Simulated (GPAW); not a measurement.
**RbBr (honeycomb monolayer): G0W0 on several meshes in GPAW**

How does the mesh move the gap of RbBr (honeycomb monolayer)?

Program: GPAW 26.7.0. Level of theory: PBE and many-body steps on it, plane waves. Results are calculated unless marked as measured.

### Step 1. The structure

The cell holds 2 atoms: 1 Rb and 1 Br. Its edges and angles: a = 5.698 Å, b = 5.698 Å, c = 11.400 Å, α = 90.0°, β = 90.0°, γ = 120.0°. Vacuum lies along c.

Coordinates:

```
Rb Br
1.0
     5.69835    0.00000    0.00000
    -2.84918    4.93492    0.00000
     0.00000    0.00000   11.40000
Rb Br
1 1
Cartesian
  0.0000 3.2899 5.6993
  2.8492 1.6450 5.7007
```

The structure was relaxed with PBE. The runs that relaxed it are not among those shown.

### Step 2. Empty states on the mesh, 6×6×1 mesh, 530 bands

This step: GPAW 26.7.0; DFT, PBE, plane waves, PAW.

The sums over transitions need many empty states on a uniform mesh; this step solves for them.

Contents of run.py:

```python
import json
import numpy as np
from gpaw.mpi import world
from gpaw import GPAW

calc = GPAW('gs.gpw').fixed_density(kpts={'size': (6, 6, 1), 'gamma': True},
    parallel={'domain': 1, 'band': 1},
    txt='nscf.txt')
calc.diagonalize_full_hamiltonian(nbands=530)
calc.write('full.gpw', mode='all')
res = {}
kpts = calc.get_ibz_k_points()
res['kpts'] = kpts
res['eigenvalues'] = [calc.get_eigenvalues(kpt=k) for k in range(len(kpts))]
res['n_electrons'] = calc.get_number_of_electrons()

if world.rank == 0:
    with open('result.json', 'w') as f:
        json.dump(res, f, default=lambda x: x.tolist())
```

Started as:

```console
$ mpirun -n 7 gpaw python run.py
```

Numbers of over 12 decimals in the logs are rounded to 6 here.

Log:

```text
Diagonalizing LCAO Hamiltonian
Converting LCAO to pw mode
convergence criteria:
- Maximum integral of absolute [eigenst]ate change: 4e-08 eV^2 / valence electron
maximum number of iterations: 100

SCF iterations
|iter     |     time |      energy | eigst |  dens |
|iter:   1|  |             | +1.51 |       |
|iter:   2|  |             | +0.37 |       |
|iter:   3|  |             | -0.58 |       |
[...]
|iter:  13|  |             | -6.91 |       |
|iter:  14|  |             | -7.34 |       |
|iter:  15|  |             | -7.68c|       |
SCF steps: 15
  __  _  _
 | _ |_)|_||  |
 |__||  | ||/\| - 26.7.0

Input parameters:
  mode=PW(ecut=450.000000),
  convergence={'density': 1e-06, 'bands': -3},
  gpts=array([28, 28, 56]),
  kpts=MonkhorstPack(size=(6, 6, 1), gamma=True),
  maxiter=100,
  nbands=15,
  occupations=Occupations(name='fermi-dirac', width=0.001, fixmagmom=False),
  parallel={'domain': 1, 'band': 1},
  xc=XC(name='PBE')
Matrix size: 6867x6867
# Writing to full.gpw (mode='all')
  [... matrices ...]

timing:  # [seconds]
  Total: 222.172  # ━━━━━━━━━━━━━━━━━━━━━━━━━━━━━━━━━━━━━━━━━━━━━━━━━━━━━━━━━
```

Run time: 3.8 min. Hardware: 7 MPI ranks of Intel Xeon Platinum 8259CL at 2.50GHz (Skylake/Cascade Lake), shared host; peak memory 22 GiB; 27 min of CPU time.

This step gave:

* gap: 4.175 eV
* k of the valence top: 0, 0, 0
* k of the conduction bottom: 0, 0, 0
* least direct gap: 4.175 eV
* k points computed: 7
* lowest point of the top converged band, above the valence top: 82.3828 eV

On this mesh the gap is 4.175 eV.

### Step 3. 6×6×1

G0W0 replaces the xc potential by the self-energy, built once from these orbitals. Only a window of levels is corrected, while the sums run over the empty bands that the input names.

This step: G0W0 on PBE, plane waves, PAW.

Contents of run.py:

```python
import json
import numpy as np
from gpaw.mpi import world
from gpaw.response.g0w0 import G0W0

gw = G0W0('full.gpw',
    filename='gw',
    kpts=[0],
    bands=(6, 10),
    ecut=48,
    nbands=242,
    truncation='2D',
    integrate_gamma='sphere',
    q0_correction=True,
    frequencies={'type': 'nonlinear', 'domega0': 0.15, 'omega2': 15.0},
    eta=0.1,
    nblocksmax=True)
gw.calculate()
res = {mode: {k: v for k, v in r.items() if k != 'sigma_eskwn'}
       for mode, r in gw.all_results.items()}

if world.rank == 0:
    with open('result.json', 'w') as f:
        json.dump(res, f, default=lambda x: x.tolist())
```

Started as:

```console
$ mpirun -n 8 gpaw python run.py
```

Log:

```text
Using integrator: PointIntegrator
NonLinearFrequencyDescriptor(from 0.000 to 76.710 eV, 165 points)
Nonperiodic BCs:  [False False  True]
Using integrator: PointIntegrator
NonLinearFrequencyDescriptor(from 0.000 to 76.710 eV, 165 points)
Nonperiodic BCs:  [False False  True]
Applying analytical 2D correction to W:
    Evaluating Gamma point contribution to W on a 13x13x1 grid
  ___  _ _ _
 |   || | | |
 | | || | | |
 |__ ||_____|
 |___|

BZ k-points: Symmetries present (total): 6

  [... matrices ...]
36 k-points: 6 x 6 x 1 Monkhorst-Pack grid + [1/12,1/12,0.000000]
7 k-points in the irreducible part of the Brillouin zone
       k-points in crystal coordinates                weights
   0:     0.00000000    0.00000000    0.00000000          1/36
   1:     0.16666667    0.00000000    0.00000000          6/36
   2:     0.33333333   -0.16666667    0.00000000          6/36
   3:     0.33333333    0.00000000    0.00000000          6/36
   4:     0.33333333    0.33333333    0.00000000          2/36
   5:     0.50000000    0.33333333    0.00000000         12/36
   6:     0.50000000    0.50000000    0.00000000          3/36

Distributing spins, k-points and bands (1 x 1 x 4) over 1 process
Number of blocks: 8

Quasi particle states:
k-points (IBZ indices): [0]
Band range: (6, 10)
  [... matrices ...]
Computational parameters:
Plane wave cut-off: 48 eV
Number of bands: 242
Coulomb cutoff: 2D
Broadening: 0.1 eV

fxc modes: GW
Kernel: RPA
Using full-frequency real axis integration
Summing all q:

Calculating screened Coulomb potential
2D Coulomb truncation
NonLinearFrequencyDescriptor(from 0.000 to 76.710 eV, 165 points)
Removing empty qpoint cache files...

Calculating chi0 body with:
    Ground state adapter containing:
    Number of spins: 1
    Number of kpoints: 36
    Number of irreducible kpoints: 7
    Number of completely occupied states: 8
    Number of partially occupied states: 8
    Occupied states memory: 5.359375 M / cpu

    Linear response parametrization:
    q_c: [1.3877787807814457e-17, 1.3877787807814457e-17, 0.0]
    Number of frequency points: 165
    Planewave cutoff: 48.0
    Number of bands: 242
    Number of planewaves: 271
    Broadening (eta): 0.1
    comm.size: 8
    kncomm.size: 1
    blockcomm.size: 8

    Memory estimate of potentially large arrays:
        chi0_wGG: 23.112803 M / cpu
Integrating chi0 body.

Symmetries of q_c:
    Direct symmetries (Uq -> q): 6
    Indirect symmetries (TUq -> q): 6
In total 12 allowed symmetries.

  [... matrices ...]
7 groups of equivalent kpoints. 80.555556% reduction.

Integral kind: spectral function
Integrating chi0 head and wings.

Symmetries of q_c:
    Direct symmetries (Uq -> q): 6
    Indirect symmetries (TUq -> q): 6
In total 12 allowed symmetries.

  [... matrices ...]
7 groups of equivalent kpoints. 80.555556% reduction.

Integral kind: spectral function wings

Calculating chi0 body with:
    Ground state adapter containing:
    Number of spins: 1
    Number of kpoints: 36
    Number of irreducible kpoints: 7
    Number of completely occupied states: 8
    Number of partially occupied states: 8
    Occupied states memory: 5.359375 M / cpu

[... the further q-points ...]

Results:
f:      Occupation numbers
eps:     KS-eigenvalues [eV]
vxc:     KS vxc [eV]
exx:     Exact exchange [eV]
sigma:   Self-energies [eV]
dsigma:  Self-energy derivatives
Z:       Renormalization factors
qp:      QP-energies [eV]

k-point 0 (0): (0.000, 0.000, 0.000)                GW
band       f     eps     vxc     exx   sigma  dsigma       Z      qp
                                                                   GW
   6   1.000  -4.470 -14.669 -18.645   1.233  -0.200   0.833  -6.756
   7   1.000  -4.272 -14.206 -18.251   1.209  -0.198   0.835  -6.639
   8   0.000  -0.097  -4.048  -1.645  -1.206  -0.078   0.927   1.014
   9   0.000   1.494  -3.084  -1.309  -0.789  -0.067   0.937   2.418
```

It took 2.2 min on 8 MPI ranks; peak memory 4 GiB; 18 min of CPU time.

Numbers from this step:

- G0W0 gap on the points computed: 7.653 eV
- least direct G0W0 gap on the computed points: 7.653 eV
- Z at the valence top: 0.8348
- Z at the conduction bottom: 0.9275
- starting gap on the mesh: 4.175 eV
- k of the valence top: 0, 0, 0
- k of the conduction bottom: 0, 0, 0

The gap on the mesh goes from 4.18 eV to 7.65 eV, a correction of +3.48 eV.

### Step 4. Empty states on the mesh, 3×3×1 mesh, 252 bands

This step: DFT, PBE, plane waves, PAW.

Contents of run.py:

```python
import json
import numpy as np
from gpaw.mpi import world
from gpaw import GPAW

calc = GPAW('gs.gpw').fixed_density(kpts={'size': (3, 3, 1), 'gamma': True},
    nbands=294,
    convergence={'bands': 252},
    txt='nscf.txt')
calc.write('full.gpw', mode='all')
res = {}
kpts = calc.get_ibz_k_points()
res['kpts'] = kpts
res['eigenvalues'] = [calc.get_eigenvalues(kpt=k) for k in range(len(kpts))]
res['n_electrons'] = calc.get_number_of_electrons()

if world.rank == 0:
    with open('result.json', 'w') as f:
        json.dump(res, f, default=lambda x: x.tolist())
```

Started as:

```console
$ mpirun -n 8 gpaw python run.py
```

Log:

```text
Diagonalizing LCAO Hamiltonian
Converting LCAO to pw mode
convergence criteria:
- Maximum integral of absolute [eigenst]ate change: 4e-08 eV^2 / valence electron
maximum number of iterations: 100

SCF iterations
|iter     |     time |      energy | eigst |  dens |
|iter:   1|  |             | +4.61 |       |
|iter:   2|  |             | +3.38 |       |
|iter:   3|  |             | +2.23 |       |
[...]
|iter:  14|  |             | -6.94 |       |
|iter:  15|  |             | -7.19 |       |
|iter:  16|  |             | -7.56c|       |
SCF steps: 16
  __  _  _
 | _ |_)|_||  |
 |__||  | ||/\| - 26.7.0

Input parameters:
  mode=PW(ecut=450.000000),
  convergence={'bands': 252},
  gpts=array([28, 28, 56]),
  kpts=MonkhorstPack(size=(3, 3, 1), gamma=True),
  maxiter=100,
  nbands=294,
  occupations=Occupations(name='fermi-dirac', width=0.001, fixmagmom=False),
  parallel={},
  xc=XC(name='PBE')
# Writing to full.gpw (mode='all')
  [... matrices ...]

timing:  # [seconds]
  Total: 0.222  # ━━━━━━━━━━━━━━━━━━━━━━━━━━━━━━━━━━━━━━━━━━━━━━━━━━━━━━━━━━━
```

Run time: 36 s. Hardware: 8 MPI ranks; peak memory 1.6 GiB; 4.7 min of CPU time.

This step gave:

| Item | Value |
| --- | --- |
| gap | 4.175 eV |
| k of the valence top | 0, 0, 0 |
| k of the conduction bottom | 0, 0, 0 |
| least direct gap | 4.175 eV |
| k points computed | 3 |
| lowest point of the top converged band, above the valence top | 50.6286 eV |

On this mesh the gap is 4.175 eV.

### Step 5. 3×3×1

This step: G0W0 on PBE, plane waves, PAW.

Contents of run.py:

```python
import json
import numpy as np
from gpaw.mpi import world
from gpaw.response.g0w0 import G0W0

gw = G0W0('full.gpw',
    filename='gw',
    kpts=[0],
    bands=(6, 10),
    ecut=48,
    nbands=242,
    truncation='2D',
    integrate_gamma='sphere',
    q0_correction=True,
    frequencies={'type': 'nonlinear', 'domega0': 0.15, 'omega2': 15.0},
    eta=0.1,
    nblocksmax=True)
gw.calculate()
res = {mode: {k: v for k, v in r.items() if k != 'sigma_eskwn'}
       for mode, r in gw.all_results.items()}

if world.rank == 0:
    with open('result.json', 'w') as f:
        json.dump(res, f, default=lambda x: x.tolist())
```

Started as:

```console
$ mpirun -n 8 gpaw python run.py
```

Log:

```text
Using integrator: PointIntegrator
NonLinearFrequencyDescriptor(from 0.000 to 76.710 eV, 165 points)
Nonperiodic BCs:  [False False  True]
Using integrator: PointIntegrator
NonLinearFrequencyDescriptor(from 0.000 to 76.710 eV, 165 points)
Nonperiodic BCs:  [False False  True]
Applying analytical 2D correction to W:
    Evaluating Gamma point contribution to W on a 25x25x1 grid
  ___  _ _ _
 |   || | | |
 | | || | | |
 |__ ||_____|
 |___|

BZ k-points: Symmetries present (total): 6

  [... matrices ...]
9 k-points: 3 x 3 x 1 Monkhorst-Pack grid
3 k-points in the irreducible part of the Brillouin zone
       k-points in crystal coordinates                weights
   0:     0.00000000    0.00000000    0.00000000          1/9
   1:     0.33333333    0.00000000    0.00000000          6/9
   2:     0.33333333    0.33333333    0.00000000          2/9

Distributing spins, k-points and bands (1 x 1 x 4) over 1 process
Number of blocks: 8

Quasi particle states:
k-points (IBZ indices): [0]
Band range: (6, 10)
  [... matrices ...]
Computational parameters:
Plane wave cut-off: 48 eV
Number of bands: 242
Coulomb cutoff: 2D
Broadening: 0.1 eV

fxc modes: GW
Kernel: RPA
Using full-frequency real axis integration
Summing all q:

Calculating screened Coulomb potential
2D Coulomb truncation
NonLinearFrequencyDescriptor(from 0.000 to 76.710 eV, 165 points)
Removing empty qpoint cache files...

Calculating chi0 body with:
    Ground state adapter containing:
    Number of spins: 1
    Number of kpoints: 9
    Number of irreducible kpoints: 3
    Number of completely occupied states: 8
    Number of partially occupied states: 8
    Occupied states memory: 5.359375 M / cpu

    Linear response parametrization:
    q_c: [0.0, 0.0, 0.0]
    Number of frequency points: 165
    Planewave cutoff: 48.0
    Number of bands: 242
    Number of planewaves: 271
    Broadening (eta): 0.1
    comm.size: 8
    kncomm.size: 1
    blockcomm.size: 8

    Memory estimate of potentially large arrays:
        chi0_wGG: 23.112803 M / cpu
Integrating chi0 body.

Symmetries of q_c:
    Direct symmetries (Uq -> q): 6
    Indirect symmetries (TUq -> q): 6
In total 12 allowed symmetries.

  [... matrices ...]
3 groups of equivalent kpoints. 66.666667% reduction.

Integral kind: spectral function
Integrating chi0 head and wings.

Symmetries of q_c:
    Direct symmetries (Uq -> q): 6
    Indirect symmetries (TUq -> q): 6
In total 12 allowed symmetries.

  [... matrices ...]
3 groups of equivalent kpoints. 66.666667% reduction.

Integral kind: spectral function wings

Calculating chi0 body with:
    Ground state adapter containing:
    Number of spins: 1
    Number of kpoints: 9
    Number of irreducible kpoints: 3
    Number of completely occupied states: 8
    Number of partially occupied states: 8
    Occupied states memory: 5.359375 M / cpu

    Linear response parametrization:
[... the further q-points ...]

Results:
f:      Occupation numbers
eps:     KS-eigenvalues [eV]
vxc:     KS vxc [eV]
exx:     Exact exchange [eV]
sigma:   Self-energies [eV]
dsigma:  Self-energy derivatives
Z:       Renormalization factors
qp:      QP-energies [eV]

k-point 0 (0): (0.000, 0.000, 0.000)                GW
band       f     eps     vxc     exx   sigma  dsigma       Z      qp
                                                                   GW
   6   1.000  -4.470 -14.669 -18.648   1.220  -0.223   0.817  -6.725
   7   1.000  -4.272 -14.206 -18.251   1.197  -0.177   0.850  -6.693
   8   0.000  -0.097  -4.048  -1.642  -1.246  -0.088   0.919   0.970
   9   0.000   1.494  -3.084  -1.309  -0.870  -0.078   0.928   2.333
```

The job ended after 28 s (8 MPI ranks; peak memory 3.4 GiB; 3.7 min of CPU time).

This step gave:

| Item | Value |
| --- | --- |
| G0W0 gap on the points computed | 7.662 eV |
| least direct G0W0 gap on the computed points | 7.662 eV |
| Z at the valence top | 0.8499 |
| Z at the conduction bottom | 0.9190 |
| starting gap on the mesh | 4.175 eV |
| k of the valence top | 0, 0, 0 |
| k of the conduction bottom | 0, 0, 0 |

Against G0W0 in GPAW (6×6×1 mesh, 242 bands, screening to 48 eV, full frequency, Hilbert transform), the gap moves by +0.010 eV.

### Step 6. The runs together

Times are wall times on 8 MPI ranks of Intel Xeon Platinum 8259CL at 2.50GHz (Skylake/Cascade Lake), shared host, good to a factor of about two.

```tsv
run	mesh	bands	screening cutoff (eV)	DFT gap (eV)	gap on the mesh (eV)	direct (eV)	time
6×6×1	6×6×1	242	48	4.175	7.653	7.653	2.2 min
3×3×1	3×3×1	242	48	4.175	7.662	7.662	28 s
```

### Step 7. Summary of results

```yaml
6x6x1: 7.653 eV
3x3x1: 7.662 eV
known_limits: not at the basis limit; no spin-orbit coupling
```

In words: 3×3×1: +0.010 eV against 6×6×1. Bands and cutoff are finite, so the gap is not at the basis limit. The miss can reach some tenths of an eV and take either sign; the mesh is an error of its own. These stock PAW sets were not made for GW; the filled d or f shell of Br lies in the frozen core, which bears on start and correction. In the G0W0 runs levels were corrected at 1 k point alone, so a gap called «on the mesh» is the least over those, and an edge elsewhere would be missed. The many-body steps are scalar-relativistic: spin-orbit coupling is not in them.

[Paths, hosts, dates, memory and timing lines, banners, echoed tables and standing remarks are left out of the program output.]

[Logs are printed without paths, hosts, clocks, repeated set-up lines and the standing remarks that a program may print on its own settings, such as how far it seeks lower states.]

[Runs of the session that timed out or met a known fault of the program may be left out.]

[Hosts, paths, dates, database ids (printed as entryN), source tags and the programs' standing remarks are cut or masked in the printed files.]
